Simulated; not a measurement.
# What AsAu3 (model cell, started as anti-ReO3 type) distorts into

Which phase does AsAu3 (model cell, started as anti-ReO3 type) fall into along its unstable mode, and how much energy does it gain?

Main program and level: unnamed code; DFT PBEsol, scalar-relativistic, plane waves, PAW.

The structure was built from a prototype and need not be the compound's stable phase.

## Step 1: The starting structure

The structure is cubic, space group Pm-3m (No. 221). Conventional cell: a = 4.854 Å, b = 4.854 Å, c = 4.854 Å, α = 90.00°, β = 90.00°, γ = 90.00°. As has 6 Au at 2.43 Å nearest. Nearest to Au lie 2 As at 2.43 Å. Farther neighbours are not listed.

Coordinates:

```cif
data_structure
_symmetry_space_group_name_H-M 'Pm-3m'
_symmetry_Int_Tables_number 221
_cell_length_a 4.8541
_cell_length_b 4.8541
_cell_length_c 4.8541
_cell_angle_alpha 90.000
_cell_angle_beta 90.000
_cell_angle_gamma 90.000
_cell_volume 114.37
loop_
_atom_site_label
_atom_site_type_symbol
_atom_site_symmetry_multiplicity
_atom_site_Wyckoff_symbol
_atom_site_fract_x
_atom_site_fract_y
_atom_site_fract_z
_atom_site_occupancy
As1 As 1 a 0.00000 0.00000 0.00000 1
Au1 Au 3 d 0.50000 0.00000 0.00000 1
```

## Step 2: The dispersion

The cell comes from relaxations at this level that are not shown. Stability and thermal properties need the whole zone. Linear response on a 2×2×2 q mesh gives force constants as far as a supercell of that size would, and the tensors from the zone-centre run are typed in so that the long-range dipole term is interpolated apart.

File input.yaml:

```yaml
crystal:
  lattice:
    - [4.8540767868, 0.0, 0.0]
    - [0.0, 4.8540767868, 0.0]
    - [0.0, 0.0, 4.8540767868]
  atoms:
    - { symbol: As, position: [0.0, 0.0, 0.0] }
    - { symbol: Au, position: [0.5, 0.0, 0.0] }
    - { symbol: Au, position: [0.0, 0.5, 0.0] }
    - { symbol: Au, position: [0.0, 0.0, 0.5] }
kpoints:
  mp_grid: { grid: [6, 6, 6] }
hamiltonian:
  xc: pbesol
scf:
  occupations: { method: fixed }
output:
  eigenvalues: true
phonons:
  method: dfpt
  qmesh: [2, 2, 2]
  temperatures: { t_max: 1000, t_step: 50 }
  qpath:
    path:
      - [[0.0, 0.0, 0.0], [0.0, 0.5, 0.0], [0.5, 0.5, 0.0], [0.0, 0.0, 0.0], [0.5, 0.5, 0.5], [0.0, 0.5, 0.0]]
      - [[0.5, 0.5, 0.5], [0.5, 0.5, 0.0]]
    npoints: 10
  non_analytic_term:
    high_frequency_dielectric_tensor: [[17.4545, 0.0, 0.0], [0.0, 17.4545, 0.0], [0.0, 0.0, 17.4545]]
    born_effective_charges:
      - { species: As, tensor: [[-2.9583, 0.0, 0.0], [0.0, -2.9583, 0.0], [0.0, 0.0, -2.9583]] }
      - { species: Au, tensor: [[1.438, 0.0, 0.0], [0.0, 0.7601, 0.0], [0.0, 0.0, 0.7601]] }
      - { species: Au, tensor: [[0.7601, 0.0, 0.0], [0.0, 1.438, 0.0], [0.0, 0.0, 0.7601]] }
      - { species: Au, tensor: [[0.7601, 0.0, 0.0], [0.0, 0.7601, 0.0], [0.0, 0.0, 1.438]] }
    source: "zone-centre run at this cell"
```

Started as:

```console
dft run input.yaml --threads 4 --pin off --max-ram 7168MiB --backend cpu --events-out ev --progress --plain --runs-dir out
```

Numbers of over 12 decimals in the logs are rounded to 6 here.

The program printed:

```text
Engine: dft, aarch64-unknown-linux-gnu
Pseudopotentials: kind: paw
Pseudopotential: As, paw, valence charge 15, recommended cutoff 420 eV (normal), As.paw
Pseudopotential: Au, paw, valence charge 19, recommended cutoff 420 eV (normal), Au.paw
Functional definition: PBEsol
  exchange = pbesol_x
  correlation = pbesol_c
Crystal: 4 atoms, lattice volume = 114.372 Å³
Basis set: ecut = 420 eV, 2205 PW (Γ), exchange–correlation on 72×72×72 points (8 copies of the dense FFT grid, shifted against one another)
Bands: 44, of which v1, the nominal top of the filled ones, is band 36 counted from 1 (35 counted from 0)
Symmetry: 48 space group operations
k-points: 20 of 216
Non-local potential: As, projectors of the file, l = 0: 2, l = 1: 2, l = 2: 3, l = 3: 1
Non-local potential: Au, projectors of the file, l = 0: 3, l = 1: 2, l = 2: 2, l = 3: 1
PAW form: soft (Blöchl's): semilocal exchange-correlation on the pseudo side does not see the compensation charge
PAW frozen core: As, regenerated for the run's functional, and the local potential with it (the file was generated under x = pbe(κ = 0.804, μ = 0.219515), c = pbe(β = 0.066725))
PAW frozen core: Au, regenerated for the run's functional, and the local potential with it (the file was generated under x = pbe(κ = 0.804, μ = 0.219515), c = pbe(β = 0.066725))
PAW one-centre angular grid: As, 590 points (default); XC on 64 Gauss nodes
PAW one-centre angular grid: Au, 590 points (default); XC on 64 Gauss nodes
Initial density: superposition of atomic densities (neutral atoms: chi_scale 0, normalization atom), corrected by the library's trained network
Initial wavefunctions: pseudopotential atomic-orbital guess
Functional: x = pbesol(κ = 0.804, μ = 0.123457), c = pbesol(β = 0.046)
SCF iter   1: F=—  HF=-43832.262859 eV  |F-HF|=—  |Δ(HF+E_count)|=         —  Δρ=4.32e-3  dr2=2.72e-2  ethr=1.77e-3  ⟨swp⟩=5.0  Hψ=2923  notcnv=0  defer=117
preconditioner: auto → Resta (q_TF=auto, 2.526 Å⁻¹)  ε∞=6.8  [insulator: Δε(μ)=0.318 eV  Ē_g=8.921 eV  n_scr=26 (ndim 8)  ℏωp=21.4 eV  f_vac=0.238  ε∞_Penn≈6.8]
SCF iter   2: F=—  HF=-43832.257254 eV  |F-HF|=—  |Δ(HF+E_count)|=   5.60e-3  Δρ=1.77e-3  dr2=4.09e-3  ethr=3.77e-5  ⟨swp⟩=2.0  Hψ=1434  notcnv=0  defer=118
SCF iter   3: F=—  HF=-43832.256639 eV  |F-HF|=—  |Δ(HF+E_count)|=   6.15e-4  Δρ=6.19e-4  dr2=6.93e-4  ethr=5.69e-6  ⟨swp⟩=2.0  Hψ=1203  notcnv=0  defer=118
SCF iter   4: F=—  HF=-43832.257111 eV  |F-HF|=—  |Δ(HF+E_count)|=   4.72e-4  Δρ=1.96e-4  dr2=1.34e-4  ethr=9.62e-7  ⟨swp⟩=2.0  Hψ=1108  notcnv=0  defer=118
SCF iter   5: F=—  HF=-43832.257442 eV  |F-HF|=—  |Δ(HF+E_count)|=   3.31e-4  Δρ=7.05e-5  dr2=1.28e-5  ethr=1.86e-7  ⟨swp⟩=2.0  Hψ=1320  notcnv=0  defer=105
SCF iter   6: F=—  HF=-43832.257510 eV  |F-HF|=—  |Δ(HF+E_count)|=   6.77e-5  Δρ=4.08e-5  dr2=2.63e-6  ethr=1.77e-8  ⟨swp⟩=2.2  Hψ=1316  notcnv=0  defer=78
SCF iter   7: F=—  HF=-43832.257513 eV  |F-HF|=—  |Δ(HF+E_count)|=   3.40e-6  Δρ=1.26e-5  dr2=1.64e-7  ethr=3.65e-9  ⟨swp⟩=2.1  Hψ=1305  notcnv=0  defer=64
SCF iter   8: F=—  HF=-43832.257514 eV  |F-HF|=—  |Δ(HF+E_count)|=   1.48e-6  Δρ=3.16e-6  dr2=1.32e-8  ethr=2.27e-10  ⟨swp⟩=3.0  Hψ=1286  notcnv=0  defer=69
SCF iter   9: F=—  HF=-43832.257515 eV  |F-HF|=—  |Δ(HF+E_count)|=   1.16e-7  Δρ=1.11e-6  dr2=1.69e-9  ethr=1.84e-11  ⟨swp⟩=3.0  Hψ=1290  notcnv=0  defer=71
SCF iter  10: F=—  HF=-43832.257515 eV  |F-HF|=—  |Δ(HF+E_count)|=   8.69e-9  Δρ=5.18e-7  dr2=3.84e-10  ethr=2.35e-12  ⟨swp⟩=3.8  Hψ=1670  notcnv=0  defer=71
SCF iter  11: F=—  HF=-43832.257515 eV  |F-HF|=—  |Δ(HF+E_count)|=  9.02e-10  Δρ=1.11e-7  dr2=1.84e-11  ethr=1.00e-12  ⟨swp⟩=2.4  Hψ=1151  notcnv=0  defer=71
SCF iter  12: F=-43832.257515 eV  HF=-43832.257515 eV  |F-HF|=7.28e-12  |Δ(HF+E_count)|=  2.18e-11  Δρ=1.35e-8  dr2=2.52e-13  ethr=1.00e-12  ⟨swp⟩=13.2  Hψ=5202  notcnv=0
SCF 1 converged in 12 iterations: F = -43832.257515 eV  dr2 = 2.52e-13
  greatest PAW one-centre occupation: 1.001 electrons in one spin orbital (limit 2), on the Au atom at site 3 (counted from 0), in its partial waves of l = 0
NSCF: frozen V_eff on 20 k-points
NSCF: frozen V_eff on 64 k-points
DFPT response loops at q = (0, 0, 0) (fractional): preconditioner auto → none (the input reference at scf.mixing.eps_inf says where Resta's filter doesn't serve); β = 0.50; Broyden in place of MSR1
NSCF: frozen V_eff on 128 k-points
DFPT response loops at q = (0, 0, -0.5) (fractional): mixed as the last ones told, above
NSCF: frozen V_eff on 128 k-points
DFPT response loops at q = (0, -0.5, -0.5) (fractional): mixed as the last ones told, above
NSCF: frozen V_eff on 128 k-points
DFPT response loops at q = (-0.5, -0.5, -0.5) (fractional): mixed as the last ones told, above
SCF converged after 12 iterations
Free energy (F): -43832.257515 eV
Harris-Foulkes:  -43832.257515 eV  (|F-HF|=7.28e-12)
Internal energy: -43832.257515 eV  (E = F + TS)
E sigma→0 (E₀):  -43832.257515 eV
Fermi energy:    8.981055 eV
--- Per-component energies (eV) ---
  E_band       = -1510.948332
  E_kinetic    = 1920.939171
  E_local      = -11674.010931  (includes V_loc(G=0)·N_el)
  E_nonlocal   = -432.097573
  E_hartree    = 5220.609038
  E_xc         = -754.950597
  E_vxc        = -898.283960  (∫ρ·V_xc dr)
  E_paw        = -30495.219333  (= ΣΔE_a)
  E_vpaw       = -868.717274  (= ΣTr[D̂ρ^β])
  E_aug_tail   = 0.004177  (compensation charges beyond the density's cutoff)
  E_ewald      = -7619.426332
  E_core_change = 1.894866  (= ΣΔE_core)
  E_smearing   = -0.000000  (= −TS)
  E_closure    = -0.000000  (closes the sum)
  Σ components = -43832.257515   (vs F -43832.257515, Δ=0.00e0)
--- Band table (eV; the first three rows and the last of 20) ---
  k-point 0: bands = [... 32 lower, 6.3009, 6.3009, 6.3009, 6.6009, 9.9051, 9.9051, 10.8293, 14.9488, ... 4 higher]
  k-point 1: bands = [... 32 lower, 6.3372, 6.5334, 6.9281, 6.9281, 9.8908, 10.1274, 11.6037, 14.5937, ... 4 higher]
  k-point 2: bands = [... 32 lower, 6.3012, 6.3462, 7.6071, 7.6071, 9.8614, 9.9376, 13.6691, 14.6067, ... 4 higher]
  k-point 19: bands = [... 32 lower, 6.4049, 8.0198, 8.0198, 8.0198, 10.2391, 10.2391, 10.2391, 15.5791, ... 4 higher]
--- Phonons (Γ-DFPT): 3 representative perturbations + reference (Σ response iterations 9) ---
  ASR residual: 4.249e-5 → 0.000e0 eV/Å²; symmetrization residual: 2.456e-5 eV/Å²
  ASR residual per site (eV/Å²): 3.74e-6 4.25e-5 4.25e-5 4.25e-5
  Γ frequencies (cm⁻¹): -98.26 -98.26 -98.26 -56.73 -56.73 -56.73 0.00 0.00 0.00 234.29 234.29 234.29
--- Phonons (arbitrary-q DFPT): 4 irreducible q on the 2×2×2 mesh ---
  q = [0.0000, 0.0000, 0.0000] (star 1, of the zone-centre solve; hermiticity 3.57e-6, symmetrization 1.49e-12): -98.26 -98.26 -98.26 -56.73 -56.73 -56.73 -0.00 -0.00 0.00 234.29 234.29 234.29
  q = [0.0000, 0.0000, -0.5000] (star 3, 7 solved perturbations in 400 linear systems a pass and spin channel, the states on 64 of 216 k-point pairs; hermiticity 3.27e-6, symmetrization 2.92e-12): -84.20 -84.20 -50.21 -48.85 -32.44 -32.44 -13.40 -13.40 140.50 239.27 239.27 240.39
  q = [0.0000, -0.5000, -0.5000] (star 3, 7 solved perturbations in 400 linear systems a pass and spin channel, the states on 64 of 216 k-point pairs; hermiticity 3.80e-6, symmetrization 2.00e-12): -66.92 -50.33 -50.33 -24.28 -13.91 -13.91 34.58 136.29 143.55 236.82 236.82 240.54
  q = [-0.5000, -0.5000, -0.5000] (star 1, 3 solved perturbations in 144 linear systems a pass and spin channel, the states on 64 of 216 k-point pairs; hermiticity 3.64e-13, symmetrization 1.02e-11): -25.47 -25.47 -25.47 33.78 33.78 33.78 135.99 135.99 146.07 234.50 234.50 234.50
  sum rule: each row above includes the acoustic sum rule's correction from the zone centre's row sums; it moved no ω² by more than (0.24 cm⁻¹)²
  mesh force constants: q→R imaginary residual 1.11e-45; ASR residual 4.249e-5 → 0.000e0 eV/Å²; symmetrization residual 1.421e-14 eV/Å²
  interpolated dispersion: 63 rows × 12 modes
  density of states and harmonic sums: on the 14×14×14 q-mesh, interpolated from the force constants of a 2×2×2 supercell (with the dipole–dipole term of supplied tensors)
  largest difference from the sums on the solved wave vectors: F 3.64e-1 eV, S 4.65e-4 and C_V 1.04e-4 eV/K
  zero-point energy: 0.059861 eV/cell   skipped modes (ω ≤ 0): 672, of them read as no rigid motion or as one in doubt: 669 (5.581e0 modes/cell left out, lowest -98.26 cm⁻¹)   left out of the sums: 4.65e-1 of the cell's modes: C_V's classical limit lies that fraction below 3 k_B per atom; for a crystal, a wire or a layer, F and S can be off by more, and a phonons.interpolated_qmesh denser along its periods is the remedy for the sampling
```

Wall time 2.6 min (4 threads of Arm Neoverse V1, shared host); peak memory 1.1 GiB.

Numbers from this step:

```yaml
gap_on_the_k_mesh: 0.3261 eV
volume_per_atom: 28.59 Å³
sum_rule_residual_before_enforcement: 4.25e-5 eV/Å²
lowest_frequency_on_the_path: -98.26 cm⁻¹
point_group: m-3m
highest_frequency_on_the_path_or_at_a_solved_wavevector: 241.2 cm⁻¹
highest_optical_mode_at_the_zone_centre_no_lo_to_term: 234.3 cm⁻¹
lowest_optical_zone_centre_mode: -98.26 cm⁻¹
lowest_mode_on_the_q_mesh_acoustic_modes_at_gamma_apart: -98.26 cm⁻¹
```

Frequencies (cm⁻¹) solved at each irreducible wavevector; negative means imaginary. Frequencies by wavevector, by row:

| q in reciprocal lattice units | star | mode 1 | mode 2 | mode 3 | mode 4 | mode 10 | mode 11 | mode 12 |
| --- | --- | --- | --- | --- | --- | --- | --- | --- |
| 0 0 0 | 1 | -98.3 | -98.3 | -98.3 | -56.7 | 234.3 | 234.3 | 234.3 |
| 0 0 -0.5 | 3 | -84.2 | -84.2 | -50.2 | -48.9 | 239.3 | 239.3 | 240.4 |
| 0 -0.5 -0.5 | 3 | -66.9 | -50.3 | -50.3 | -24.3 | 236.8 | 236.8 | 240.5 |
| -0.5 -0.5 -0.5 | 1 | -25.5 | -25.5 | -25.5 | 33.8 | 234.5 | 234.5 | 234.5 |

Interpolated from a 2×2×2 q mesh, with the LO-TO term (at Γ the limit along the path; where Γ stands inside the path, tables give the limit on arrival). Phonon branches along the path, in cm⁻¹:

| point | branch 1 | branch 2 | branch 3 | branch 4 | branch 9 | branch 10 | branch 11 | branch 12 |
| --- | --- | --- | --- | --- | --- | --- | --- | --- |
| Γ | -98 | -98 | -94 | -57 | 0 | 234 | 234 | 240 |
| halfway | -91 | -91 | -63 | -53 | 90 | 237 | 237 | 240 |
| X | -84 | -84 | -50 | -49 | 140 | 239 | 239 | 240 |
| halfway | -76 | -58 | -50 | -37 | 140 | 238 | 239 | 240 |
| M | -67 | -50 | -50 | -24 | 144 | 237 | 237 | 240 |
| halfway | -83 | -60 | -59 | -45 | 90 | 237 | 238 | 241 |
| Γ | -98 | -98 | -94 | -57 | 0 | 234 | 234 | 240 |
| halfway | -49 | -47 | -47 | -37 | 91 | 237 | 237 | 241 |
| R | -26 | -26 | -26 | 34 | 146 | 234 | 234 | 234 |
| halfway | -46 | -38 | -37 | -36 | 140 | 237 | 238 | 239 |
| X | -84 | -84 | -50 | -49 | 140 | 239 | 239 | 240 |
| jump to R | -26 | -26 | -26 | 34 | 146 | 234 | 234 | 234 |
| halfway | -38 | -38 | -25 | 17 | 143 | 236 | 236 | 238 |
| M | -67 | -50 | -50 | -24 | 144 | 237 | 237 | 240 |

Symmetry leaves 4 wavevectors to solve. The lowest mode among them, the acoustic zeros apart, lies at Γ and is imaginary, 98.3i cm⁻¹, so the energy falls along it.

## Step 3: The mode frozen in, largest atomic shift 0 Å

The mode followed lies at Γ with frequency 98.3i cm⁻¹ and is 3-fold degenerate, the softest among the wavevectors solved. At small amplitude the distorted cell has space group no. 99 by a symmetry search on the positions. The undistorted cell that holds it gives the zero of energy on the same k mesh.

input.yaml, the sections that differ from step 2:

```yaml
scf:
  occupations: { method: gaussian, width: 0.02 }
output:
  forces: true
  stress: true
  eigenvalues: true
# crystal, kpoints, hamiltonian: as in step 2
# phonons: removed
```

The program printed:

```text
[...]
Crystal: 4 atoms, lattice volume = 114.372 Å³
Basis set: ecut = 420 eV, 2205 PW (Γ), exchange–correlation on 72×72×72 points (8 copies of the dense FFT grid, shifted against one another)
Bands: 44, of which v1, the nominal top of the filled ones, is band 36 counted from 1 (35 counted from 0)
Symmetry: 48 space group operations
[...]
k-points: 20 of 216
[...]
k-point 0: bands = [... 32 lower, 6.3009, 6.3009, 6.3009, 6.6009, 9.9051, 9.9051, 10.8293, 14.9488, ... 3 higher]
  k-point 1: bands = [... 32 lower, 6.3371, 6.5334, 6.9281, 6.9281, 9.8908, 10.1274, 11.6038, 14.5939, ... 3 higher]
  k-point 2: bands = [... 32 lower, 6.3012, 6.3462, 7.6071, 7.6071, 9.8614, 9.9376, 13.6693, 14.6068, ... 3 higher]
  k-point 19: bands = [... 32 lower, 6.4049, 8.0198, 8.0198, 8.0198, 10.2391, 10.2391, 10.2391, 15.5801, ... 3 higher]
[key lines of the parts left out:]
SCF converged after 8 iterations
Free energy (F): -43832.257515 eV
Fermi energy:    9.144081 eV
P = ⅓ Tr σ = 0.0022 GPa (0.022 kbar)
```

Run time: 1.9 s. Hardware: 4 threads; peak memory 0.46 GiB.

Numbers from this step:

| Item | Value |
| --- | --- |
| pressure | 0.002165 GPa |
| energy from the undistorted cell | 0 meV/atom |

At this level the gap is 0.33 eV on the k-mesh of the self-consistent run, which can miss the band edges.

## Step 4: The mode frozen in, largest atomic shift 0.45 Å

The atoms are moved along the unstable eigenvector, the largest shift by 0.45 Å, with the cell fixed.

input.yaml, the sections that differ from step 3:

```yaml
crystal:
  lattice:
    - [4.8540767868, 0.0, 0.0]
    - [0.0, 4.8540767868, 0.0]
    - [0.0, 0.0, 4.8540767868]
  atoms:
    - { symbol: As, position: [0.0, 0.0927055792, 0.0] }
    - { symbol: Au, position: [0.5, -0.0464726832, 0.0] }
    - { symbol: Au, position: [0.0, 0.5576822766, 0.0] }
    - { symbol: Au, position: [0.0, -0.0464726832, 0.5] }
# kpoints, hamiltonian, scf, output: as in step 3
```

The program printed:

```text
[...]
Crystal: 4 atoms, lattice volume = 114.372 Å³
Basis set: ecut = 420 eV, 2205 PW (Γ), exchange–correlation on 72×72×72 points (8 copies of the dense FFT grid, shifted against one another)
Bands: 44, of which v1, the nominal top of the filled ones, is band 36 counted from 1 (35 counted from 0)
Symmetry: 8 space group operations
[...]
k-points: 40 of 216 (time reversal used)
[...]
k-point 0: bands = [... 32 lower, 6.6133, 7.0928, 7.1866, 7.1866, 9.1692, 10.0642, 10.8847, 15.2881, ... 3 higher]
  k-point 1: bands = [... 32 lower, 6.4425, 6.7112, 7.3457, 7.5607, 9.2207, 10.2770, 11.7978, 14.5728, ... 3 higher]
  k-point 2: bands = [... 32 lower, 6.1775, 6.4209, 7.6251, 8.1060, 9.4343, 10.2277, 13.0410, 14.5598, ... 3 higher]
  k-point 39: bands = [... 32 lower, 6.4183, 7.6485, 7.8355, 7.8355, 9.7177, 9.7177, 10.4537, 15.5132, ... 3 higher]
[key lines of the parts left out:]
SCF converged after 8 iterations
Free energy (F): -43832.476587 eV
Fermi energy:    9.361833 eV
P = ⅓ Tr σ = -1.9803 GPa (-19.803 kbar)
```

Elapsed: 5.2 s, on 4 threads; peak memory 0.47 GiB.

This step gave:

```yaml
pressure: -1.980 GPa
gap_on_the_k_mesh: 0 eV
energy_from_the_undistorted_cell: -54.75 meV/atom
```

The energy, extrapolated to zero smearing, is -54.75 meV/atom against the undistorted cell.

The run ends at a pressure of -1.98 GPa, with forces up to 2.6 eV/Å.

## Step 5: Energy along the mode, all amplitudes (two of the runs are shown above)

An imaginary frequency means negative curvature, so the energy should fall and then rise again as anharmonic terms take over.

This step gave:

| Quantity | Value |
| --- | --- |
| depth at the lowest point sampled | 54.75 meV/atom |
| largest atomic shift at that point | 0.45 Å |

Energy from the parent against largest atomic shift:

| largest atomic shift (Å) | energy from the parent (meV/atom) |
| --- | --- |
| 0.000 | 0 |
| 0.040 | -1.68 |
| 0.080 | -6.15 |
| 0.140 | -16.4 |
| 0.220 | -32.6 |
| 0.320 | -49.1 |
| 0.450 | -54.7 |
| 0.600 | -30.8 |

Displacement at unit largest shift by atom:

| atom | x (Å) | y (Å) | z (Å) | size |
| --- | --- | --- | --- | --- |
| As1 | 0.00 | 1.00 | 0.00 | 1.00 |
| Au2 | 0.00 | -0.50 | 0.00 | 0.50 |
| Au3 | 0.00 | 0.62 | 0.00 | 0.62 |
| Au4 | 0.00 | -0.50 | 0.00 | 0.50 |

The lowest of the steps tried is at 0.45 Å, 54.7 meV/atom below the parent; the bottom of the well need not coincide with a step.

[end of part 1 of 2]

[Logs are printed without paths, hosts, clocks, repeated set-up lines and the standing remarks that a program may print on its own settings, such as how far it seeks lower states.]

[Hosts, paths, dates, database ids (printed as entryN), source tags and the programs' standing remarks are cut or masked in the printed files.]
